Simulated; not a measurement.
### Phonon-limited resistivity of VCuPt in the AlB2 type

The structure is hexagonal, space group P-6m2 (No. 187). The conventional cell has a = 4.174 Å, b = 4.174 Å, c = 2.575 Å, α = 90.00°, β = 90.00°, γ = 120.00°. V has 2 V at 2.58 Å and 6 Pt at 2.73 Å and 6 Cu at 2.73 Å nearest. Nearest to Cu lie 3 Pt at 2.41 Å and 2 Cu at 2.58 Å and 6 V at 2.73 Å. Nearest to Pt lie 3 Cu at 2.41 Å and 2 Pt at 2.58 Å and 6 V at 2.73 Å. Farther neighbours are not listed.

| Item | Value |
| --- | --- |
| method | DFT LDA, scalar-relativistic, plane waves, PAW; PAW set soft_1 |
| program | unnamed code |
| settings of one run | cutoff 420 eV, 6×6×9 k-mesh, Methfessel-Paxton occupations, smearing width 0.2 eV, 18×18×20 scattering mesh, 3×3×3 q-mesh, PAW set soft 1 |
| cost | 8 runs, 38 min in all on 4 threads of Arm Neoverse V1, shared host (the runs of this entry) |
| notes | The structure was built from a prototype and need not be the compound’s stable phase. This run has no spin polarisation, although V can carry a moment. The program’s warnings: phonon interpolation lacks quadrupole term. No spin–orbit coupling, which matters for Pt. The structure is a hand-built model. At 800 K the mean free path from ρℓ/ρ falls to about 0.57 nm in the direction where it is shortest, a few atomic spacings, where real metals begin to saturate below the Boltzmann values. By the run’s own test, which takes the component that moves most, the resistivity at 300 K moves by 8 % between its two finest scattering meshes, so it is not converged. In the run quoted no mode is imaginary at the wavevectors of the 3×3×3 mesh; wavevectors off that mesh are interpolated. Only scattering by harmonic phonons counts; impurities, grain boundaries and thermal expansion are left out. The structure was built by hand as an ordered model, and its stability against other phases was not tested. |
| run | LDA, q 3×3×3, k 6×6×9, scattering 18×18×20 (scattering mesh 18×18×20) |
| coupling constant λ | 0.909 |
| log mean phonon energy ħω_log | 13.6 meV |
| states at the Fermi level | 1.23 states/eV/spin/cell |
| resistivity at 300 K | 42.6, 42.6, 33.8 μΩ cm (xx, yy, zz) |
| Drude plasma energy | 4.72, 4.72, 6.31 eV (xx, yy, zz) |
| resistivity times mean free path | 9.49, 9.49, 5.20 × 10⁻¹⁶ Ω m² (xx, yy, zz) |
| Hall coefficient at 300 K | 18, 18, 37 (field along x, y, z) × 10⁻¹¹ m³/C |
| change between its two finest scattering meshes | λ 4 %, resistivity at 300 K 8 % |
| time of that run | 19 min |

On the last rung that gave a resistivity at the base settings (q 3×3×3, k 6×6×9, scattering 18×18×20), VCuPt in the AlB2 type has λ = 0.91 and a phonon-limited resistivity of 39.7 μΩ cm at 300 K.

[Hosts, paths, dates, database ids (printed as entryN), source tags and the programs' standing remarks are cut or masked in the printed files.]
